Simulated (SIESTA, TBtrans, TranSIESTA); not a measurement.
# 4 layers of CaO(001) between Ta(100) leads: electron transport, part 3 of 3

Aim: the current through 4 layers of CaO(001) between Ta(100) leads as the bias grows, with the potential solved under bias. The current runs along the third cell vector; the first and last atoms are layers of the leads.

SIESTA 5.4.2, TranSIESTA 5.4.2 and TBtrans 5.4.2; PBE, numerical atomic orbitals (DZP), PseudoDojo norm-conserving files converted to PSML; Green functions with half-infinite leads (the session's first sound run).

So far. Step 2 (One principal layer of the lead): SIESTA lists orbital radii in bohr. The longest on the lead's atoms, 6.78 bohr, is 3.59 Å, so two such orbitals overlap up to 7.17 Å; the nearest atoms of layers two apart are 8.63 Å apart. The projectors of the pseudopotentials let the Hamiltonian reach a little farther than the overlap. Step 3 (Self-consistent junction, 0 V): The open region is not held to a fixed charge; it ends 0.0032 electron over neutrality, which is small.

## (4) Transmission at zero bias

This step: PBE, numerical atomic orbitals (DZP), PseudoDojo norm-conserving files converted to PSML; open system by non-equilibrium Green functions (TBtrans 5.4.2).

With the Hamiltonian fixed, the transmission follows on an energy grid along the real axis; no further self-consistency is needed.

Contents of TBT.fdf:

```
TS.Voltage 0 eV
%block TBT.k
  16 0 0 0.0
  0 16 0 0.0
  0 0 1 0.0
%endblock TBT.k
%block TBT.Contour.line
  from -1.02 eV to 1.02 eV
  delta 0.04 eV
  method mid-rule
%endblock TBT.Contour.line
TBT.T.Bulk true
TBT.DOS.Gf true
TBT.T.Eig 0
TBT.Elecs.Eta 0.0001 eV
%include DEV.fdf
```

Started as:

```console
OMP_NUM_THREADS=1 mpirun -n 4 tbtrans TBT.fdf > main.tbt0.out
```

What it wrote:

```text
[set-up: chosen lines alone; mixer, timer, moment and ruler lines and repeats of a warning are left out throughout]
                           *  WELCOME TO TBtrans  *
reinit: Reading from file TBT.fdf
reinit: System Label: DEV
tbt: Number of transport k-points = 130
tbt: Electronic temperature (reference)             =  300.0000 K
tbt: No applied bias
tbt:           >> Electrodes <<
tbt: >> Left
tbt:   Chemical shift                               =    0.000000 eV
tbt:   Electronic temperature                       =  300.000000 K
tbt:   Electrode self-energy imaginary Eta          =  0.1000E-03 eV
tbt: >> Right
tbt:   Chemical shift                               =    0.000000 eV
tbt:   Electronic temperature                       =  300.000000 K
tbt:   Electrode self-energy imaginary Eta          =  0.1000E-03 eV
ts:              >> TBtrans contour <<
 Left principal cell is perfect!
 Right principal cell is perfect!
Region (12): [A]-device
  [ 5 -- 16 ]
  [ 1 -- 4 ]
  [ 17 -- 20 ]
  [ 12 -- 16 ]
Region (3): [TRI] device region
tbt: [memory] sum of electrode and sparse: 10.270 MB
tbt: Estimated file size of DEV.TBT.nc: 8.077 MB
[...]
Currents (ensure entire Fermi function window):
Left -> Right, V [V] / I [A]:  0.00000     V /  0.00000     A
Left -> Right, V [V] / P [W]:  0.00000     V /  0.00000     W
```

The job ended after 90 s (4 MPI ranks of Arm Neoverse V1, shared host; peak memory 0.2 GiB).

Numbers from this step:

| Quantity | Value |
| --- | --- |
| transmission at the Fermi level | 2.65e-4 |
| open channels of the lead | 2.557 |
| conductance | 9.66e-4 G₀ |
| conductance per area | 6.79e11 S/m² |

One spin. Transmission against energy, zero at the Fermi level:

| energy (eV) | transmission |
| --- | --- |
| -1.000 | 2.6e-4 |
| -0.960 | 4.9e-5 |
| -0.880 | 3.5e-5 |
| -0.840 | 2.9e-5 |
| -0.800 | 2.9e-5 |
| -0.720 | 3.2e-5 |
| -0.680 | 5.0e-5 |
| -0.640 | 4.7e-5 |
| -0.560 | 4.5e-5 |
| -0.520 | 6.6e-5 |
| -0.440 | 0.00103 |
| -0.400 | 2.8e-4 |
| -0.360 | 1.9e-4 |
| -0.280 | 2.0e-4 |
| -0.240 | 1.4e-4 |
| -0.200 | 1.4e-4 |
| -0.120 | 1.6e-4 |
| -0.080 | 1.8e-4 |
| -0.040 | 2.7e-4 |
| 0.000 | 2.6e-4 |
| 0.040 | 0.00136 |
| 0.080 | 0.00913 |
| 0.120 | 0.00194 |
| 0.200 | 0.00106 |
| 0.240 | 0.00156 |
| 0.280 | 0.00261 |
| 0.360 | 0.00416 |
| 0.400 | 0.0111 |
| 0.440 | 0.0139 |
| 0.520 | 0.0329 |
| 0.560 | 0.0206 |
| 0.640 | 0.00703 |
| 0.680 | 0.00286 |
| 0.720 | 0.00107 |
| 0.800 | 0.0160 |
| 0.840 | 0.0124 |
| 0.880 | 0.0138 |
| 0.960 | 0.0361 |
| 1.000 | 0.0394 |

At the mean Fermi level; k in fractions of b1, b2. Transmission by k, the first 40 of 130 rows:

| k1 | k2 | weight | t |
| --- | --- | --- | --- |
| -0.4375 | 0 | 0.007812 | 2.16e-6 |
| -0.375 | 0 | 0.007812 | 4.37e-5 |
| -0.3125 | 0 | 0.007812 | 1.27e-4 |
| -0.25 | 0 | 0.007812 | 3.31e-5 |
| -0.1875 | 0 | 0.007812 | 2.08e-4 |
| -0.125 | 0 | 0.007812 | 2.51e-4 |
| -0.0625 | 0 | 0.007812 | 7.32e-5 |
| 0 | 0 | 0.003906 | 5.23e-10 |
| 0.5 | 0 | 0.003906 | 7.39e-6 |
| -0.4375 | 0.0625 | 0.007812 | 1.87e-5 |
| -0.375 | 0.0625 | 0.007812 | 5.08e-5 |
| -0.3125 | 0.0625 | 0.007812 | 8.61e-5 |
| -0.25 | 0.0625 | 0.007812 | 1.28e-5 |
| -0.1875 | 0.0625 | 0.007812 | 8.34e-4 |
| -0.125 | 0.0625 | 0.007812 | 3.39e-4 |
| -0.0625 | 0.0625 | 0.007812 | 1.50e-9 |
| 0 | 0.0625 | 0.007812 | 7.32e-5 |
| 0.0625 | 0.0625 | 0.007812 | 1.50e-9 |
| 0.125 | 0.0625 | 0.007812 | 3.39e-4 |
| 0.1875 | 0.0625 | 0.007812 | 8.34e-4 |
| 0.25 | 0.0625 | 0.007812 | 1.28e-5 |
| 0.3125 | 0.0625 | 0.007812 | 8.61e-5 |
| 0.375 | 0.0625 | 0.007812 | 5.08e-5 |
| 0.4375 | 0.0625 | 0.007812 | 1.87e-5 |
| 0.5 | 0.0625 | 0.007812 | 2.79e-5 |
| -0.4375 | 0.125 | 0.007812 | 4.55e-5 |
| -0.375 | 0.125 | 0.007812 | 3.09e-5 |
| -0.3125 | 0.125 | 0.007812 | 1.18e-5 |
| -0.25 | 0.125 | 0.007812 | 1.33e-5 |
| -0.1875 | 0.125 | 0.007812 | 5.97e-5 |
| -0.125 | 0.125 | 0.007812 | 0.007911 |
| -0.0625 | 0.125 | 0.007812 | 3.39e-4 |
| 0 | 0.125 | 0.007812 | 2.51e-4 |
| 0.0625 | 0.125 | 0.007812 | 3.39e-4 |
| 0.125 | 0.125 | 0.007812 | 0.007911 |
| 0.1875 | 0.125 | 0.007812 | 5.97e-5 |
| 0.25 | 0.125 | 0.007812 | 1.33e-5 |
| 0.3125 | 0.125 | 0.007812 | 1.18e-5 |
| 0.375 | 0.125 | 0.007812 | 3.09e-5 |
| 0.4375 | 0.125 | 0.007812 | 4.55e-5 |

Mulliken DOS an atom, one spin over height of the atomic layer and energy from the Fermi level.

log10 of the mean of each cell in states/eV. Values, 12 rows by 8 columns:
```
-0.9 -0.4 -1.7 -1.6 -1.6 -1.7 -0.4 -0.9
-0.7 -0.3 -1.9 -2.0 -2.0 -1.9 -0.3 -0.7
-0.5 -0.1 -1.6 -1.7 -1.7 -1.6 -0.1 -0.5
-0.4  0.0 -1.5 -1.7 -1.7 -1.5  0.0 -0.4
-0.3  0.1 -1.4 -2.4 -2.4 -1.4  0.1 -0.3
-0.4  0.1 -1.4 -2.4 -2.4 -1.4  0.1 -0.4
-0.4 -0.2 -1.6 -2.8 -2.8 -1.6 -0.2 -0.4
-0.3 -0.2 -1.6 -2.8 -2.8 -1.6 -0.2 -0.3
-0.2 -0.2 -1.6 -2.8 -2.8 -1.6 -0.2 -0.2
-0.3 -0.3 -1.6 -3.0 -3.0 -1.6 -0.3 -0.3
-0.3 -0.3 -1.7 -3.3 -3.3 -1.7 -0.3 -0.3
-0.3 -0.2 -1.6 -3.3 -3.3 -1.6 -0.2 -0.3
```
Columns: height of the atomic layer (Å) from 7.47 to 22.5 (not evenly spaced); rows upwards: energy from the Fermi level (eV) from -1 to 1.

One spin. Table of open channels of the lead by energy, zero at the Fermi level:

energy (eV), open channels of the lead and a bar from the least value:
```
   -1.000       2.18 #################
   -0.920       2.12 #################
   -0.880       2.10 ################
   -0.800       2.18 #################
   -0.720       2.21 ##################
   -0.640       2.24 ##################
   -0.600       2.28 ###################
   -0.520       2.38 ####################
   -0.440       2.63 ########################
   -0.360       2.85 ###########################
   -0.320       3.10 ##############################
   -0.240       3.01 #############################
   -0.160       2.81 ##########################
   -0.120       2.78 ##########################
   -0.040       2.57 #######################
    0.000       2.56 #######################
    0.040       2.56 #######################
    0.120       2.26 ###################
    0.160       2.10 ################
    0.240       2.00 ###############
    0.320       1.95 ##############
    0.360       1.95 ##############
    0.440       1.78 ############
    0.520       1.62 ##########
    0.600       1.42 #######
    0.640       1.31 ######
    0.720       1.04 ##
    0.800       0.96 #
    0.880       0.99 #
    0.920       0.99 #
    1.000       0.90
```

One spin; device region. The density of states, device by energy, zero at the Fermi level; read off at these points:

| energy (eV) | density of states, device (states/eV) |
| --- | --- |
| -1.000 | 2.70 |
| -0.920 | 2.13 |
| -0.800 | 2.10 |
| -0.720 | 2.09 |
| -0.600 | 2.27 |
| -0.520 | 2.58 |
| -0.440 | 2.78 |
| -0.360 | 2.87 |
| -0.320 | 2.72 |
| -0.240 | 2.48 |
| -0.160 | 2.36 |
| -0.040 | 2.56 |
| 0.000 | 2.50 |
| 0.040 | 3.34 |
| 0.080 | 5.15 |
| 0.160 | 2.72 |
| 0.240 | 3.47 |
| 0.280 | 4.72 |
| 0.320 | 3.57 |
| 0.440 | 3.05 |
| 0.520 | 3.85 |
| 0.600 | 3.27 |
| 0.720 | 1.39 |
| 0.800 | 1.38 |
| 0.920 | 1.13 |
| 1.000 | 1.07 |

The conductance is 9.7e-4 G0. That is a thermal mean; T at the Fermi level itself gives 2.6e-4 G0, and T(E) is not smooth near it. By hand: With G0 = 2e²/h = 77.48 µS, G = 9.7e-4 × 77.48 µS = 0.0749 µS, a resistance of 13.4 MΩ a cell. Per area that is a resistance of 1.47 Ω µm². The largest transmission lies at k = (-0.12, 0.12), 0.0079.

## (5) Self-consistent junction under bias, case first run, bias 0.1 V

This step: PBE, numerical atomic orbitals (DZP), PseudoDojo norm-conserving files converted to PSML; open system by non-equilibrium Green functions (TranSIESTA 5.4.2).

The lower lead's level is set to +0.05 eV and the upper one's to -0.05 eV. The run starts from the density of the voltage before, since a large jump in bias often fails to converge.

Contents of DEV.fdf:

```
SystemLabel DEV
NumberOfAtoms 20
NumberOfSpecies 3
%block ChemicalSpeciesLabel
  1 73 Ta
  2 8 O
  3 20 Ca
%endblock ChemicalSpeciesLabel
LatticeConstant 1.0 Ang
%block LatticeVectors
  3.320000 0.000000 0.000000
  0.000000 3.320000 0.000000
  0.000000 0.000000 29.980000
%endblock LatticeVectors
AtomicCoordinatesFormat Ang
%block AtomicCoordinatesAndAtomicSpecies
  0.000000 0.000000 0.830000 1
  1.660000 1.660000 2.490000 1
  0.000000 0.000000 4.150000 1
  1.660000 1.660000 5.810000 1
  0.000000 0.000000 7.470000 1
  1.660000 1.660000 9.130000 1
  1.660000 1.660000 11.330000 2
  0.000000 0.000000 11.330000 3
  0.000000 0.000000 13.770000 2
  1.660000 1.660000 13.770000 3
  1.660000 1.660000 16.210000 2
  0.000000 0.000000 16.210000 3
  0.000000 0.000000 18.650000 2
  1.660000 1.660000 18.650000 3
  0.000000 0.000000 20.850000 1
  1.660000 1.660000 22.510000 1
  0.000000 0.000000 24.170000 1
  1.660000 1.660000 25.830000 1
  0.000000 0.000000 27.490000 1
  1.660000 1.660000 29.150000 1
%endblock AtomicCoordinatesAndAtomicSpecies
XC.Functional GGA
XC.Authors PBE
PAO.BasisSize DZP
PAO.EnergyShift 0.01 Ry
PAO.SplitNorm 0.15
Mesh.Cutoff 300 Ry
ElectronicTemperature 300 K
Spin non-polarized
MaxSCFIterations 120
SCF.MustConverge true
SCF.DM.Tolerance 0.002
SCF.H.Tolerance 0.03 eV
TS.SCF.DM.Tolerance 0.0001
TS.SCF.H.Tolerance 3.675e-04 Ry
SCF.Mixer.Method Pulay
SCF.Mixer.Weight 0.05
SCF.Mixer.History 4
WriteMullikenPop 1
%block kgrid.MonkhorstPack
  8 0 0 0.0
  0 8 0 0.0
  0 0 2 0.0
%endblock kgrid.MonkhorstPack
%block TS.Elecs
  Left
  Right
%endblock TS.Elecs
%block TS.Elec.Left
  HS ELEC.TSHS
  DM-init bulk
  chemical-potential Left
  semi-inf-direction -A3
  electrode-position 1
  bulk true
  Eta 0.0001 eV
  Out-of-core true
  tbt.Out-of-core false
%endblock TS.Elec.Left
%block TS.Elec.Right
  HS ELEC.TSHS
  DM-init bulk
  chemical-potential Right
  semi-inf-direction +A3
  electrode-position end -1
  bulk true
  Eta 0.0001 eV
  Out-of-core true
  tbt.Out-of-core false
%endblock TS.Elec.Right
%block TS.ChemPots
  Left
  Right
%endblock TS.ChemPots
%block TS.ChemPot.Left
  mu V/2
  contour.eq
    begin
      C-Left
      T-Left
    end
%endblock TS.ChemPot.Left
%block TS.Contour.C-Left
  part circle
  from -90.0 eV + V/2 to -10 kT + V/2
  points 40
  method g-legendre
%endblock TS.Contour.C-Left
%block TS.Contour.T-Left
  part tail
  from prev to inf
  points 10
  method g-fermi
%endblock TS.Contour.T-Left
%block TS.ChemPot.Right
  mu -V/2
  contour.eq
    begin
      C-Right
      T-Right
    end
%endblock TS.ChemPot.Right
%block TS.Contour.C-Right
  part circle
  from -90.0 eV - V/2 to -10 kT - V/2
  points 40
  method g-legendre
%endblock TS.Contour.C-Right
%block TS.Contour.T-Right
  part tail
  from prev to inf
  points 10
  method g-fermi
%endblock TS.Contour.T-Right
TS.Elecs.Neglect.Principal true
TS.Contours.Eq.Pole 2.5 eV
%block TS.Contours.nEq
  neq
%endblock TS.Contours.nEq
%block TS.Contour.nEq.neq
  part line
  from -|V|/2 - 5 kT to |V|/2 + 5 kT
  delta 0.02 eV
  method mid-rule
%endblock TS.Contour.nEq.neq
Diag.ParallelOverK true
SaveElectrostaticPotential true
DM.UseSaveDM true
SolutionMethod transiesta
TS.Voltage 0.1 eV
TS.SCF.dQ.Converge false
TS.Contours.nEq.Eta 0.005 eV
```

Started as:

```console
OMP_NUM_THREADS=1 mpirun -n 4 siesta DEV.fdf > main.scf0.1.out
```

What it wrote:

```text
[set-up: chosen lines alone; mixer, timer, moment and ruler lines and repeats of a warning are left out throughout]
                           *  WELCOME TO SIESTA  *
reinit: Reading from file DEV.fdf
reinit: System Label: DEV
Semicore shell(s) with  8 electrons included in the valence for Ta
Semicore shell(s) with  8 electrons included in the valence for Ca
# WARNING: This information might be incomplete!
siesta: System type = bulk
initatomlists: Number of atoms, orbitals, and projectors:     20   316   508
redata: Spin configuration                          = none
redata: Mesh Cutoff                                 =   300.0000 Ry
redata: Max. number of SCF Iter                     =      120
Total number of electrons:   220.000000
siesta: k-grid: Number of k-points = 77
Electrode: Left has very few k-points in the semi-infinite direction, at least 20 is recommended.
ts: Voltage                                         =    0.1000 Volts
ts: Electronic temperature                          =  300.000000 K
ts: Solution method                                 =    BTD
ts:           >> Electrodes <<
ts: >> Left
ts:   Semi-infinite direction for electrode         = negative wrt. E3
ts:   Chemical shift                                =    0.050000 eV
ts:   Electronic temperature                        =  300.000000 K
ts:   Bulk H, S in electrode region                 =    T
ts: >> Right
ts:   Semi-infinite direction for electrode         = positive wrt. E3
ts:   Chemical shift                                =   -0.050000 eV
ts:   Electronic temperature                        =  300.000000 K
ts:   Bulk H, S in electrode region                 =    T
ts:            >> Residual contour <<
ts:    Number of poles                              =   16
ts:    Number of poles                              =   16
ts:          >> Equilibrium contour <<
ts:         >> non-Equilibrium contour <<
 Left principal cell is perfect!
 Right principal cell is perfect!
Attempting to read DM, EDM from TSDE file... Succeeded...
                     *  WELCOME TO TRANSIESTA  *
InitMesh: MESH = 36 x 36 x 320 = 414720
InitMesh: Mesh cutoff (required, used) =   300.000   314.875 Ry
[...]
transiesta: Charge distribution, target =    220.00000
Total charge                  [Q]  :    220.00322
Device                        [D]  :    113.99555
Left                          [E1] :    49.98545
Left                 / device [C1] :     2.01121
Right                         [E2] :    49.98545
Right                / device [C2] :     2.01102
Other                         [O]  :      2.01455
Excess charge                [dQ]  :  3.22468E-03
ts-q:         D        E1        C1        E2        C2         dQ
ts-q:   114.001    49.985     2.077    49.985     1.915 -0.208E-01
[...]
iscf     Eharris(eV)        E_KS(eV)     FreeEng(eV)     dDmax    Ef(eV) dHmax(eV)
ts-scf:    1   -31956.234315   -31963.331844   -31963.331844  0.065500 -3.630204 13.475214
ts-q:   370.877    49.985  -508.629    49.985     2.083 -0.254E+03
ts-scf:    2  3553584.797419  1137851.687631  1137851.687631386.085695 -3.630204**********
[... further lines left out ...]
ts-scf:  118   -31205.621916   -31953.946226   -31953.946226121.386617 -3.630204 31.566067
ts-q:   114.685    49.985     1.728    49.985     2.082  0.480E+00
ts-scf:  119   -31958.332490   -31957.147164   -31957.147164  0.127214 -3.630204 29.294737
ts-q:   114.681    49.985     1.984    49.985     2.050  0.700E+00
ts-scf:  120   -31975.105416   -31966.901434   -31966.901434  0.092006 -3.630204 22.921141
SCF_NOT_CONV: SCF did not converge in maximum number of steps (required).
[...]
Stopping Program from Node:    2
```

It took 27 min on 4 MPI ranks; peak memory 1 GiB.

The run stopped without converging, so none of its numbers is a property of the system.

Under bias the cycle did not settle; smaller steps in voltage or gentler mixing are the usual cure. The sweep ends here.

## (6) The open system under bias

The bias is reversed, starting again from a zero-bias density: -0.1 V.

Edit DEV.fdf of step 5 so:

```diff
@@ -145,3 +145,3 @@
 SolutionMethod transiesta
-TS.Voltage 0.1 eV
+TS.Voltage -0.1 eV
 TS.SCF.dQ.Converge false
```

Started as:

```console
OMP_NUM_THREADS=1 mpirun -n 4 siesta DEV.fdf > reverse.scf-0.1.out
```

What it wrote:

```text
[set-up: chosen lines alone; mixer, timer, moment and ruler lines and repeats of a warning are left out throughout]
                           *  WELCOME TO SIESTA  *
reinit: Reading from file DEV.fdf
reinit: System Label: DEV
Semicore shell(s) with  8 electrons included in the valence for Ta
Semicore shell(s) with  8 electrons included in the valence for Ca
# WARNING: This information might be incomplete!
siesta: System type = bulk
initatomlists: Number of atoms, orbitals, and projectors:     20   316   508
redata: Spin configuration                          = none
redata: Mesh Cutoff                                 =   300.0000 Ry
redata: Max. number of SCF Iter                     =      120
Total number of electrons:   220.000000
siesta: k-grid: Number of k-points = 77
Electrode: Left has very few k-points in the semi-infinite direction, at least 20 is recommended.
ts: Voltage                                         =   -0.1000 Volts
ts: Electronic temperature                          =  300.000000 K
ts: Solution method                                 =    BTD
ts:           >> Electrodes <<
ts: >> Left
ts:   Semi-infinite direction for electrode         = negative wrt. E3
ts:   Chemical shift                                =   -0.050000 eV
ts:   Electronic temperature                        =  300.000000 K
ts:   Bulk H, S in electrode region                 =    T
ts: >> Right
ts:   Semi-infinite direction for electrode         = positive wrt. E3
ts:   Chemical shift                                =    0.050000 eV
ts:   Electronic temperature                        =  300.000000 K
ts:   Bulk H, S in electrode region                 =    T
ts:            >> Residual contour <<
ts:    Number of poles                              =   16
ts:    Number of poles                              =   16
ts:          >> Equilibrium contour <<
ts:         >> non-Equilibrium contour <<
 Left principal cell is perfect!
 Right principal cell is perfect!
Attempting to read DM, EDM from TSDE file... Succeeded...
                     *  WELCOME TO TRANSIESTA  *
InitMesh: MESH = 36 x 36 x 320 = 414720
InitMesh: Mesh cutoff (required, used) =   300.000   314.875 Ry
[...]
transiesta: Charge distribution, target =    220.00000
Total charge                  [Q]  :    220.00322
Device                        [D]  :    113.99555
Left                          [E1] :    49.98545
Left                 / device [C1] :     2.01121
Right                         [E2] :    49.98545
Right                / device [C2] :     2.01102
Other                         [O]  :      2.01455
Excess charge                [dQ]  :  3.22468E-03
ts-q:         D        E1        C1        E2        C2         dQ
ts-q:   113.998    49.985     1.901    49.985     2.082 -0.341E-01
[...]
iscf     Eharris(eV)        E_KS(eV)     FreeEng(eV)     dDmax    Ef(eV) dHmax(eV)
ts-scf:    1   -31954.299691   -31962.618505   -31962.618505  0.069678 -3.630204 14.536372
ts-q:   324.479    49.985     2.069    49.985  -415.014 -0.206E+03
ts-scf:    2  2375390.236750   755389.200535   755389.200535324.856345 -3.630204**********
[... further lines left out ...]
ts-scf:  118   -34114.031529   -31968.514471   -31968.514471673.278452 -3.630204 16.019388
ts-q:   113.308    49.985     1.827    49.985     1.953 -0.928E+00
ts-scf:  119   -31923.532231   -31953.801435   -31953.801435  0.216618 -3.630204 23.596646
ts-q:   114.622    49.985     2.248    49.985     2.010  0.865E+00
ts-scf:  120   -31991.218315   -31976.759509   -31976.759509  0.431315 -3.630204 10.694704
SCF_NOT_CONV: SCF did not converge in maximum number of steps (required).
[...]
Stopping Program from Node:    3
```

It took 27 min on 4 MPI ranks; peak memory 1 GiB.

No converged result was reached; the numbers in the log don't describe the system.

Under bias the cycle did not settle; smaller steps in voltage or gentler mixing are the usual cure. The sweep ends here.

## (7) Outcome

| Property | Result |
| --- | --- |
| conductance, first run | 9.7e-4 G₀ |

**Reading.** The zero-bias conductance is 9.7e-4 G0; for this first case no current-voltage curve was obtained, because fewer than two biased runs ended. The junction passes 0.038 % of what the lead's channels allow, which is tunnelling. A band edge or a sharp feature lies within a few thermal energies of the Fermi level, so the conductance differs from T(E_F), and it and the thermopower move with small shifts of the levels. The geometry stands as built, unrelaxed; at zero bias the first case bears forces up to 2.6 eV/Å on atoms away from the electrode layers. In the case first run T(E) doesn't run one way near the Fermi level; it lies from 1.8e-4 to 0.0091 within 0.08 eV. The transverse mesh and the energy step were not refined, so the conductance is not shown to be converged. TranSIESTA warns that the electrodes have fewer than the 20 k-points along the current that it recommends. The barrier is strained to the lead's lattice, with one termination and registry; semilocal functionals give it too small a gap. Spin-orbit coupling is left out. Of the session's 8 records, 3 are not shown: repeated electrode runs and relaxations, cycles of the same form as earlier ones, some side tests of settings, or summaries that rest on unsound runs.

[Logs are printed without paths, hosts, clocks, repeated set-up lines and the standing remarks that a program may print on its own settings, such as how far it seeks lower states.]

[Hosts, paths, dates, database ids (printed as entryN), source tags and the programs' standing remarks are cut or masked in the printed files.]

[The hand estimate by Mott's formula is printed only where it lies within 25 % of the full integral.]
